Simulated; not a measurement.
# Aqueous NH4+ and F-, 4.6 mol of salt per kg of water at 300 K (84 atoms): cheaper and dearer calculations compared, part 2 of 3

Aim: see how far forces, energy, pressure and gap of aqueous NH4+ and F-, 4.6 mol of salt per kg of water at 300 K (84 atoms) move when the settings change, and what each change costs. A setting counts as converged where the r.m.s. difference of forces stays under 1 % of the r.m.s. force.

Kohn-Sham DFT, PBE+D3(BJ), PAW (set soft_2), plane waves.

The cell: 2 N, 56 H, 24 O and 2 F. The network of contacts between molecules at the start is that of the classical potential that made the cell. The concentration wasn't checked against solubility and may exceed it. The density was typed from a rule of thumb and may lie off the real one at this temperature. The Brillouin zone is sampled at Γ only, in a cell whose shortest periodic width is 9 Å.

So far. Step 3 (Support functions high): The refusal is over memory: the job needs 8.47 GiB where 8.00 GiB were allowed. Step 4 (Dispersion off): Forces differ from the reference by 2.6 meV/Å r.m.s., 0.43 % of their size; the pressure by +0.68 GPa.

## (5) Functional HSE06+D3(BJ)

HSE06 mixes in a quarter of exact exchange at short range, which counters self-interaction, at a higher cost. Besides, the parameters of the dispersion term change with the functional.

This step: Kohn-Sham DFT, HSE06+D3(BJ), PAW (set soft_2), plane waves.

The input, input.yaml:

```yaml
crystal:
  lattice:
    - [9.20558, 0.0, 0.0]
    - [0.0, 9.20558, 0.0]
    - [0.0, 0.0, 9.20558]
  atoms:
    [... the 84 atom lines of step 2 ...]
kpoints:
  mp_grid: { grid: [1, 1, 1] }
hamiltonian:
  xc: hse06
  dispersion: d3bj
scf:
  occupations: { method: gaussian, width: 0.025 }
output:
  forces: true
  stress: true
  populations: true
  dos:
    method: { smearing: { sigma: 0.1 } }
    de: 0.1
    projected: { site_lists: { F: [F], H: [H], "N": ["N"], O: [O] } }
  eigenvalues: true
```

Started as:

```console
dft run input.yaml --threads 4 --pin off --max-ram 8192MiB --backend cpu --events-out ev --progress --plain --runs-dir out
```

Output:

```text
Warning: output.stress: scf.convergence.dr2_threshold = 1e-7 eV (the SCF's general default) is looser than the 1.6e-9 eV advised for a printed stress (1e-10 eV for each atom of the cell: 84, of which 16 are counted). What an SCF threshold leaves in a stress goes as its square root, and in the free energy as the threshold itself, and one threshold admits the most on a small cell: [...]
Warning: output.stress: scf.exx.energy_threshold = 1e-6 eV is looser than the 1.6e-7 eV advised for a stress under a hybrid functional (1e-8 eV for each atom of the cell: 84, of which 16 are counted). Every SCF of the exchange loop can meet its threshold on dr2 while the loop round them stops early: [...]
exact exchange: scf.exx.singularity resolves to wigner_seitz, which cuts the screened interaction at the faces of the exchange supercell's Wigner-Seitz cell, so that each pair interacts once, at the shortest of its separations (the periodic images that this leaves out come, [...]
[...]
Crystal: 84 atoms, lattice volume = 780.106 Å³
Basis set: ecut = 420 eV, 15275 PW (Γ), exchange–correlation on 128×128×128 points (8 copies of the dense FFT grid, shifted against one another)
Bands: 196, of which v1, the nominal top of the filled ones, is band 112 counted from 1 (111 counted from 0)
Symmetry: 1 space group operations
[...]
k-points: 1
[...]
SCF iter   1: F=—  HF=-16908.162174 eV  |F-HF|=—  |Δ(HF+E_count)|=         —  Δρ=3.11e-3  dr2=8.96e-2  ethr=1.77e-3  ⟨swp⟩=14.0  Hψ=1095  notcnv=0
[...]
SCF iter   4: F=-16908.108584 eV  HF=-16908.109151 eV  |F-HF|=5.68e-4  |Δ(HF+E_count)|=   3.13e-3  Δρ=3.31e-4  dr2=5.57e-4  ethr=1.23e-6  ⟨swp⟩=3.0  Hψ=386  notcnv=0
SCF 1 stopped early in 4 iterations: F = -16908.108584 eV  dr2 = 5.57e-4
[...]
Exchange kernel: α = 0.2500, screened, ω = 0.2079 Å⁻¹, Wigner–Seitz truncation, v(0) = 862.6339 eV·Å³, q-mesh 1×1×1, nearest image of the exchange supercell L = 9.21 Å, pair-density grid 45×45×45, without the augmentation charges, whose exchange is taken in its separable form (sized by the pseudopotential files, 64×64×64 at the most)
Frozen-core exchange: fock
SCF iter   1: F=—  HF=-16903.690782 eV  |F-HF|=—  |Δ(HF+E_count)|=         —  Δρ=6.12e-3  dr2=2.15e-1  ethr=2.49e-6  ⟨swp⟩=14.0  Hψ=1012  notcnv=0
[...]
iter 7 solved again at ethr=5.36e-10 eV; its pass at ethr=1.95e-8 eV (dr2=1.20e-6 eV) is discarded
SCF iter   7: F=-16903.684877 eV  HF=-16903.684878 eV  |F-HF|=2.85e-7  |Δ(HF+E_count)|=   1.32e-5  Δρ=2.26e-5  dr2=2.33e-6  ethr=5.36e-10  ⟨swp⟩=6.0  Hψ=925  notcnv=0
SCF 2 stopped early in 7 iterations: F = -16903.684877 eV  dr2 = 2.33e-6
  Residual-converged pass: ⟨swp⟩=3.0  Hψ=316  notcnv=0  max |occ|·‖R‖ = 6.1e-6 eV (tolerance 6.7e-6 eV)  dr2=2.33e-6  dr2_onsite=1.28e-7  max |Δocc| = 0.0e0
[...]
hybrid outer 1: dexx = +7.166e-2 eV, tail = 7.59e-5 eV
[...]
Frozen-core exchange: fock
SCF iter   1: F=—  HF=-16903.684411 eV  |F-HF|=—  |Δ(HF+E_count)|=         —  Δρ=2.56e-5  dr2=2.87e-6  ethr=1.69e-7  ⟨swp⟩=10.0  Hψ=571  notcnv=0
[...]
SCF iter   4: F=-16903.684411 eV  HF=-16903.684411 eV  |F-HF|=7.24e-10  |Δ(HF+E_count)|=   3.17e-9  Δρ=5.79e-7  dr2=1.84e-9  ethr=3.21e-11  ⟨swp⟩=5.0  Hψ=333  notcnv=0  defer=1
SCF 3 converged in 4 iterations: F = -16903.684411 eV  dr2 = 1.84e-9
[...]
hybrid outer 2: dexx = +7.041e-7 eV, tail = 1.69e-8 eV, Δε = 1.16e-3 eV (about 1.77e-5 eV left of the loop's levels), ΔF = 5.19e-3 eV/Å (tail 3.76e-4)
hybrid SCF converged: 2 outer / 11 inner (+4 warm-up), last move |dexx| = 7.04e-7 eV, tail = 1.69e-8 eV
Stability not checked: this state was not tested for a lower state beside it, because the functional holds exact exchange (a hybrid, or Hartree-Fock), whose exchange loop this test does not read (fock_operator; see scf.lower_state_search)
Free energy (F): -16903.684411 eV
Frozen-core exchange: fock
[...]
Internal energy: -16903.684411 eV  (E = F + TS)
E sigma→0 (E₀):  -16903.684411 eV
Fermi energy:    0.008267 eV
[...]
Σ components = -16903.684411   (vs F -16903.684411, Δ=3.64e-12)
--- Forces (eV/Å), atoms counted from 1 ---
  atom   1  N      1.68562819    -2.37550376     1.00360098
  atom   2  H     -0.66198648     0.01607135     0.68761187
  atom   3  H     -0.91371088     1.19681138     0.58473652
  atom   4  H     -0.14993811     1.52784527    -0.65441472
[...]
atom  84  F     -0.01203965     0.24001801     0.67151352
  max |Σ_I F_I| component: 1.75e-4 eV/Å
--- Stress (GPa, compression-positive) ---
       -4.885686       0.866729      -0.276435
        0.866729      -3.247334      -0.589377
       -0.276435      -0.589377      -3.676141
  P = ⅓ Tr σ = -3.9364 GPa (-39.364 kbar)
--- Band table (eV) ---
[...]
--- Löwdin populations: 84 sites ---
  site symbol       q [e]
     0      N      5.5231
     1      H      0.6359
     2      H      0.6650
[...]
83      F      7.6245
  spilling = 0.010871 (of n_electrons = 224.000000)
```

The job ended after 56 s (4 threads of Arm Neoverse V2, shared host; peak memory 1.4 GiB; 3.4 min of CPU time).

The program notes that the exchange threshold is loose for the stress and the SCF threshold is loose for the stress.

Forces differ from the reference by 337 meV/Å r.m.s., 56 % of their size; the pressure by -2.3 GPa and the gap by +1.9 eV. It took 56 s and 15 cycles; the reference's time can't be set against it, since the two runs asked for unlike analyses.

Numbers from this run:

```yaml
free_energy: -16903.6844 eV
free_energy_per_atom: -201.2343 eV/atom
scf_cycles: 15
pressure: -3.936 GPa
r_m_s_force_component: 0.8294 eV/Å
longest_force: 3.081 eV/Å
fermi_energy: 0.008267 eV
spacing_of_highest_filled_and_lowest_empty_level: 5.436 eV
spilling_of_the_projection: 0.01087
```

Length of the force by element:

```
element  coordination  atoms  mean length of the force (eV/Å)  spread  least   most
      F           all      2                            0.554   0.160  0.394  0.713
      H           all     56                             1.43   0.355  0.458   2.07
      N           all      2                             2.85   0.227   2.63   3.08
      O           all     24                             1.12   0.414  0.290   1.77
```

Löwdin charges by element (they lack the spilled electrons, 0.029 e an atom on average):

```csv
element,coordination,atoms,mean charge (e),spread,least,most
F,all,2,-0.600,0.0241,-0.625,-0.576
H,all,56,0.39,0.0181,0.335,0.413
N,all,2,-0.522,7.0e-4,-0.523,-0.522
O,all,24,-0.715,0.0246,-0.768,-0.673
```

States in the cell by windows of 1 eV, zero at the Fermi level; the larger projections on atomic orbitals stand beside the total:

```
from (eV)  to (eV)  total   O p  H s  F p  N p
      -18      -12    0.0   0.0  0.0  0.0  0.0
      -12      -11    2.0   1.3  0.6  0.1  0.0
      -11      -10   33.0  19.7  9.6  0.5  2.5
      -10       -9   22.1  11.1  6.3  0.4  4.1
       -9       -8    2.9   1.4  0.8  0.0  0.6
       -8       -7   13.9   9.4  1.4  1.6  0.1
       -7       -6   20.0  14.4  1.3  2.0  0.4
       -6       -5   23.0  15.5  0.6  5.3  0.3
       -5       -4   36.1  33.6  0.2  1.4  0.3
       -4       -3   13.0  12.7  0.0  0.1  0.1
       -3       -2    2.0   2.0  0.0  0.0  0.0
       -2        2    0.0   0.0  0.0  0.0  0.0
        2        3    2.0   0.1  1.3  0.0  0.0
        3        4    0.0   0.0  0.0  0.0  0.0
        4        5    6.7   0.5  3.6  0.0  0.0
```

Between -26 and -18 eV lie 53 more states.

The levels nearest the highest filled one (over half full), pooled over k-points and spins:

```csv
level less the highest filled one (eV),occupation
-1.16,2
-1.11,2
-1.06,2
-0.906,2
-0.765,2
0,2
5.44,0
7.18,0
7.55,0
7.63,0
7.66,0
8.10,0
```

## (6) Functional r2SCAN+D3(BJ) (500 eV)

The meta-GGA r2SCAN uses the kinetic energy density as well as the density and its gradient. Besides, the parameters of the dispersion term change with the functional and the cutoff goes from 420 to 500 eV.

This step: Kohn-Sham DFT, r2SCAN+D3(BJ), PAW (set soft_2), plane waves.

input.yaml: that of step 5 with these lines changed.

```diff
@@ -10,3 +10,3 @@
 hamiltonian:
-  xc: hse06
+  xc: r2scan
   dispersion: d3bj
```

Output:

```text
Warning: the engine holds no damping parameters fitted to this dispersion correction and functional, so the run takes those fitted to r2scan beside the three-body term, which d3bj leaves out (hamiltonian.dispersion, under Limitations)
[...]
Crystal: 84 atoms, lattice volume = 780.106 Å³
Basis set: ecut = 500 eV, 19837 PW (Γ), exchange–correlation on 288×288×288 points (64 copies of the dense FFT grid, shifted against one another)
Bands: 196, of which v1, the nominal top of the filled ones, is band 112 counted from 1 (111 counted from 0)
Symmetry: 1 space group operations
[...]
k-points: 1
[...]
SCF iter   1: F=—  HF=-16942.035805 eV  |F-HF|=—  |Δ(HF+E_count)|=         —  Δρ=6.36e-3  dr2=3.00e-1  dr2_τ=3.70e0  ethr=1.77e-3  ⟨swp⟩=6.0  Hψ=906  notcnv=0  defer=44
[...]
SCF iter   8: F=—  HF=-16940.754173 eV  |F-HF|=—  |Δ(HF+E_count)|=   1.44e-6  Δρ=6.35e-6  dr2=2.33e-7  dr2_τ=2.44e-8  ethr=7.98e-10  ⟨swp⟩=3.0  Hψ=235  notcnv=0  defer=77
SCF iter   9: F=-16940.754173 eV  HF=-16940.754173 eV  |F-HF|=1.26e-8  |Δ(HF+E_count)|=   3.20e-7  Δρ=2.85e-6  dr2=4.84e-8  dr2_τ=5.88e-9  ethr=4.46e-11  ⟨swp⟩=14.0  Hψ=1278  notcnv=0
SCF 1 converged in 9 iterations: F = -16940.754173 eV  dr2 = 4.84e-8
[...]
SCF converged after 9 iterations
Free energy (F): -16940.754173 eV
[...]
Internal energy: -16940.754173 eV  (E = F + TS)
E sigma→0 (E₀):  -16940.754173 eV
Fermi energy:    0.311547 eV
[...]
Σ components = -16940.754173   (vs F -16940.754173, Δ=0.00e0)
--- Forces (eV/Å), atoms counted from 1 ---
  atom   1  N      1.65006383    -2.33275801     0.99838389
  atom   2  H     -0.65681836    -0.00542630     0.64942237
  atom   3  H     -0.85822117     1.17822390     0.55956761
  atom   4  H     -0.15749630     1.52198410    -0.66555932
[...]
atom  84  F      0.03574537     0.23054249     0.67236463
  max |Σ_I F_I| component: 1.05e-4 eV/Å
--- Stress (GPa, compression-positive) ---
       -4.626067       0.861003      -0.241388
        0.861001      -3.077025      -0.567376
       -0.241390      -0.567374      -3.572417
  P = ⅓ Tr σ = -3.7585 GPa (-37.585 kbar)
--- Band table (eV) ---
[...]
--- Löwdin populations: 84 sites ---
  site symbol       q [e]
     0      N      5.5311
     1      H      0.6373
     2      H      0.6673
[...]
83      F      7.6103
  spilling = 0.010693 (of n_electrons = 224.000000)
```

The job ended after 19 s (4 threads; peak memory 2.1 GiB).

Notices of the run: dispersion damping borrowed.

Forces differ from the reference by 255 meV/Å r.m.s., 43 % of their size; the pressure by -2.1 GPa and the gap by +0.61 eV. It took 19 s and 9 cycles; the reference's time can't be set against it, since the two runs asked for unlike analyses.

## (7) Accuracy high

The program's preset is set to high. The cutoff stays at 420 eV, so this doesn't test the plane-wave basis.

This step: Kohn-Sham DFT, PBE+D3(BJ), PAW (set soft_2), plane waves.

input.yaml, the sections that differ from step 6:

```yaml
hamiltonian:
  xc: pbe
  dispersion: d3bj
output:
  forces: true
  stress: true
  populations: intrinsic
  dos:
    method: { smearing: { sigma: 0.15 } }
    de: 0.1
    projected: { site_lists: { F: [F], H: [H], "N": ["N"], O: [O] } }
  eigenvalues: true
accuracy: high
# crystal, kpoints, scf: as in step 6
```

Output:

```text
[...]
Crystal: 84 atoms, lattice volume = 780.106 Å³
Basis set: ecut = 420 eV, 15275 PW (Γ), exchange–correlation on 144×144×144 points (8 copies of the dense FFT grid, shifted against one another)
Bands: 196, of which v1, the nominal top of the filled ones, is band 112 counted from 1 (111 counted from 0)
Symmetry: 1 space group operations
[...]
k-points: 1
[...]
SCF iter   1: F=—  HF=-16908.827359 eV  |F-HF|=—  |Δ(HF+E_count)|=         —  Δρ=3.21e-3  dr2=9.16e-2  ethr=1.77e-3  ⟨swp⟩=6.0  Hψ=887  notcnv=0  defer=38
[...]
SCF iter  10: F=—  HF=-16908.774855 eV  |F-HF|=—  |Δ(HF+E_count)|=  2.58e-10  Δρ=4.86e-7  dr2=1.60e-9  ethr=1.08e-11  ⟨swp⟩=3.0  Hψ=232  notcnv=0
SCF iter  11: F=-16908.774855 eV  HF=-16908.774855 eV  |F-HF|=3.09e-10  |Δ(HF+E_count)|=   1.18e-9  Δρ=3.28e-7  dr2=5.76e-10  ethr=1.00e-12  ⟨swp⟩=4.0  Hψ=508  notcnv=0
SCF 1 converged in 11 iterations: F = -16908.774855 eV  dr2 = 5.76e-10
[...]
SCF converged after 11 iterations
Free energy (F): -16908.774855 eV
[...]
Internal energy: -16908.774855 eV  (E = F + TS)
E sigma→0 (E₀):  -16908.774855 eV
Fermi energy:    0.510237 eV
[...]
Σ components = -16908.774855   (vs F -16908.774855, Δ=0.00e0)
--- Forces (eV/Å), atoms counted from 1 ---
  atom   1  N      1.61816301    -2.21032174     1.09922096
  atom   2  H     -0.78502804    -0.31508412     0.51267692
  atom   3  H     -0.52031632     1.09016066     0.50189147
  atom   4  H     -0.31042649     1.78296457    -0.88451540
[...]
atom  84  F      0.04229557     0.24334458     0.67518422
  max |Σ_I F_I| component: 4.44e-6 eV/Å
--- Stress (GPa, compression-positive) ---
       -2.379884       0.780372      -0.137896
        0.780372      -0.873415      -0.498172
       -0.137896      -0.498172      -1.698819
  P = ⅓ Tr σ = -1.6507 GPa (-16.507 kbar)
--- Band table (eV) ---
[...]
--- intrinsic populations: 84 sites ---
  site symbol       q [e]
     0      N      5.6187
     1      H      0.6550
     2      H      0.6844
[...]
83      F      7.6111
  spilling = 0.000000 (of n_electrons = 224.000000)
```

The job ended after 5.9 s (4 threads; peak memory 0.86 GiB; 22 s of CPU time).

Forces differ from the reference by 0.011 meV/Å r.m.s., 0.0018 % of their size, well within a tolerance of 1 %.

## (8) Functional RPBE+D3(BJ)

This functional strengthens the gradient correction of exchange, which tends to weaken binding against PBE. Besides, the parameters of the dispersion term change with the functional.

This step: Kohn-Sham DFT, RPBE+D3(BJ), PAW (set soft_2), plane waves.

input.yaml: that of step 7 with these lines changed.

```diff
@@ -10,3 +10,3 @@
 hamiltonian:
-  xc: pbe
+  xc: rpbe
   dispersion: d3bj
@@ -17,3 +17,3 @@
   stress: true
-  populations: intrinsic
+  populations: true
   dos:
@@ -23,2 +23 @@
   eigenvalues: true
-accuracy: high
```

Output:

```text
[...]
Crystal: 84 atoms, lattice volume = 780.106 Å³
Basis set: ecut = 420 eV, 15275 PW (Γ), exchange–correlation on 128×128×128 points (8 copies of the dense FFT grid, shifted against one another)
Bands: 196, of which v1, the nominal top of the filled ones, is band 112 counted from 1 (111 counted from 0)
Symmetry: 1 space group operations
[...]
k-points: 1
[...]
SCF iter   1: F=—  HF=-16968.662178 eV  |F-HF|=—  |Δ(HF+E_count)|=         —  Δρ=5.09e-3  dr2=1.65e-1  ethr=1.77e-3  ⟨swp⟩=6.0  Hψ=899  notcnv=0  defer=39
[...]
SCF iter   8: F=—  HF=-16968.557438 eV  |F-HF|=—  |Δ(HF+E_count)|=   1.85e-7  Δρ=5.23e-6  dr2=1.53e-7  ethr=5.12e-10  ⟨swp⟩=3.0  Hψ=238  notcnv=0  defer=77
SCF iter   9: F=-16968.557438 eV  HF=-16968.557438 eV  |F-HF|=9.63e-9  |Δ(HF+E_count)|=   1.27e-8  Δρ=1.77e-6  dr2=1.91e-8  ethr=4.46e-11  ⟨swp⟩=13.0  Hψ=1156  notcnv=0
SCF 1 converged in 9 iterations: F = -16968.557438 eV  dr2 = 1.91e-8
[...]
SCF converged after 9 iterations
Free energy (F): -16968.557438 eV
[...]
Internal energy: -16968.557438 eV  (E = F + TS)
E sigma→0 (E₀):  -16968.557438 eV
Fermi energy:    0.719284 eV
[...]
Σ components = -16968.557438   (vs F -16968.557438, Δ=0.00e0)
--- Forces (eV/Å), atoms counted from 1 ---
  atom   1  N      1.60975243    -2.25219770     1.07211585
  atom   2  H     -0.73155152    -0.20918864     0.54679215
  atom   3  H     -0.60056515     1.11563936     0.51135503
  atom   4  H     -0.26961320     1.71855393    -0.82713353
[...]
atom  84  F      0.06031119     0.26107056     0.66189795
  max |Σ_I F_I| component: 3.24e-5 eV/Å
--- Stress (GPa, compression-positive) ---
       -2.103365       0.843114      -0.127831
        0.843114      -0.612694      -0.507745
       -0.127831      -0.507745      -1.423554
  P = ⅓ Tr σ = -1.3799 GPa (-13.799 kbar)
--- Band table (eV) ---
[...]
--- Löwdin populations: 84 sites ---
  site symbol       q [e]
     0      N      5.5081
     1      H      0.6448
     2      H      0.6740
[...]
83      F      7.5908
  spilling = 0.011048 (of n_electrons = 224.000000)
```

The job ended after 5.1 s (4 threads; peak memory 0.8 GiB).

Forces differ from the reference by 59 meV/Å r.m.s., 9.8 % of their size; the pressure by +0.27 GPa and the gap by +0.15 eV.

## (9) Norm-conserving potentials (1320 eV)

The potentials are swapped, which tests an error that a higher cutoff doesn't remove. Both sets freeze the same number of core electrons. Besides, the cutoff goes from 420 to 1320 eV.

This step: Kohn-Sham DFT, PBE+D3(BJ), norm-conserving pseudopotentials, plane waves.

input.yaml: that of step 8 with these lines changed.

```diff
@@ -10,4 +10,5 @@
 hamiltonian:
-  xc: rpbe
+  xc: pbe
   dispersion: d3bj
+  pseudopotentials: { kind: nc }
 scf:
@@ -19,3 +20,3 @@
   dos:
-    method: { smearing: { sigma: 0.15 } }
+    method: { smearing: { sigma: 0.08 } }
     de: 0.1
```

Output:

```text
[...]
Crystal: 84 atoms, lattice volume = 780.106 Å³
Basis set: ecut = 1320 eV, 84823 PW (Γ), exchange–correlation on 240×240×240 points (8 copies of the dense FFT grid, shifted against one another)
Bands: 196, of which v1, the nominal top of the filled ones, is band 112 counted from 1 (111 counted from 0)
Symmetry: 1 space group operations
[...]
k-points: 1
[...]
SCF iter   1: F=—  HF=-14031.614820 eV  |F-HF|=—  |Δ(HF+E_count)|=         —  Δρ=1.23e-1  dr2=9.55e1  ethr=3.10e-3  ⟨swp⟩=6.0  Hψ=930  notcnv=0  defer=47
[...]
SCF iter  10: F=—  HF=-14003.104711 eV  |F-HF|=—  |Δ(HF+E_count)|=   2.96e-6  Δρ=1.30e-5  dr2=7.88e-7  ethr=5.83e-9  ⟨swp⟩=2.0  Hψ=223  notcnv=0  defer=77
SCF iter  11: F=-14003.104712 eV  HF=-14003.104712 eV  |F-HF|=8.87e-9  |Δ(HF+E_count)|=   2.65e-7  Δρ=4.00e-6  dr2=8.51e-8  ethr=4.46e-11  ⟨swp⟩=17.0  Hψ=1638  notcnv=0
SCF 1 converged in 11 iterations: F = -14003.104712 eV  dr2 = 8.51e-8
SCF converged after 11 iterations
Free energy (F): -14003.104712 eV
[...]
Internal energy: -14003.104712 eV  (E = F + TS)
E sigma→0 (E₀):  -14003.104712 eV
Fermi energy:    0.504808 eV
[...]
Σ components = -14003.104712   (vs F -14003.104712, Δ=0.00e0)
--- Forces (eV/Å), atoms counted from 1 ---
  atom   1  N      1.61647626    -2.20643328     1.08446476
  atom   2  H     -0.78622975    -0.31339992     0.52016014
  atom   3  H     -0.53462903     1.09407407     0.50302314
  atom   4  H     -0.30040149     1.76856219    -0.86817670
[...]
atom  84  F      0.04951515     0.24234871     0.67831375
  max |Σ_I F_I| component: 1.13e-4 eV/Å
--- Stress (GPa, compression-positive) ---
       -2.576284       0.785231      -0.148501
        0.785231      -1.064786      -0.507026
       -0.148501      -0.507026      -1.856927
  P = ⅓ Tr σ = -1.8327 GPa (-18.327 kbar)
--- Band table (eV) ---
[...]
--- Löwdin populations: 84 sites ---
  site symbol       q [e]
     0      N      5.5114
     1      H      0.6457
     2      H      0.6751
[...]
83      F      7.5814
  spilling = 0.011342 (of n_electrons = 224.000000)
```

Wall time 26 s (4 threads); peak memory 2.9 GiB.

Forces differ from the reference by 23 meV/Å r.m.s., 3.9 % of their size; the pressure by -0.18 GPa and the gap by -0.020 eV. It took 26 s and 11 cycles; the reference's time can't be set against it, since the two runs asked for unlike analyses.

(Part 2 of 3 ends here.)

[Logs are printed without paths, hosts, clocks, repeated set-up lines and the standing remarks that a program may print on its own settings, such as how far it seeks lower states.]

[Hosts, paths, dates, database ids (printed as entryN), source tags and the programs' standing remarks are cut or masked in the printed files.]
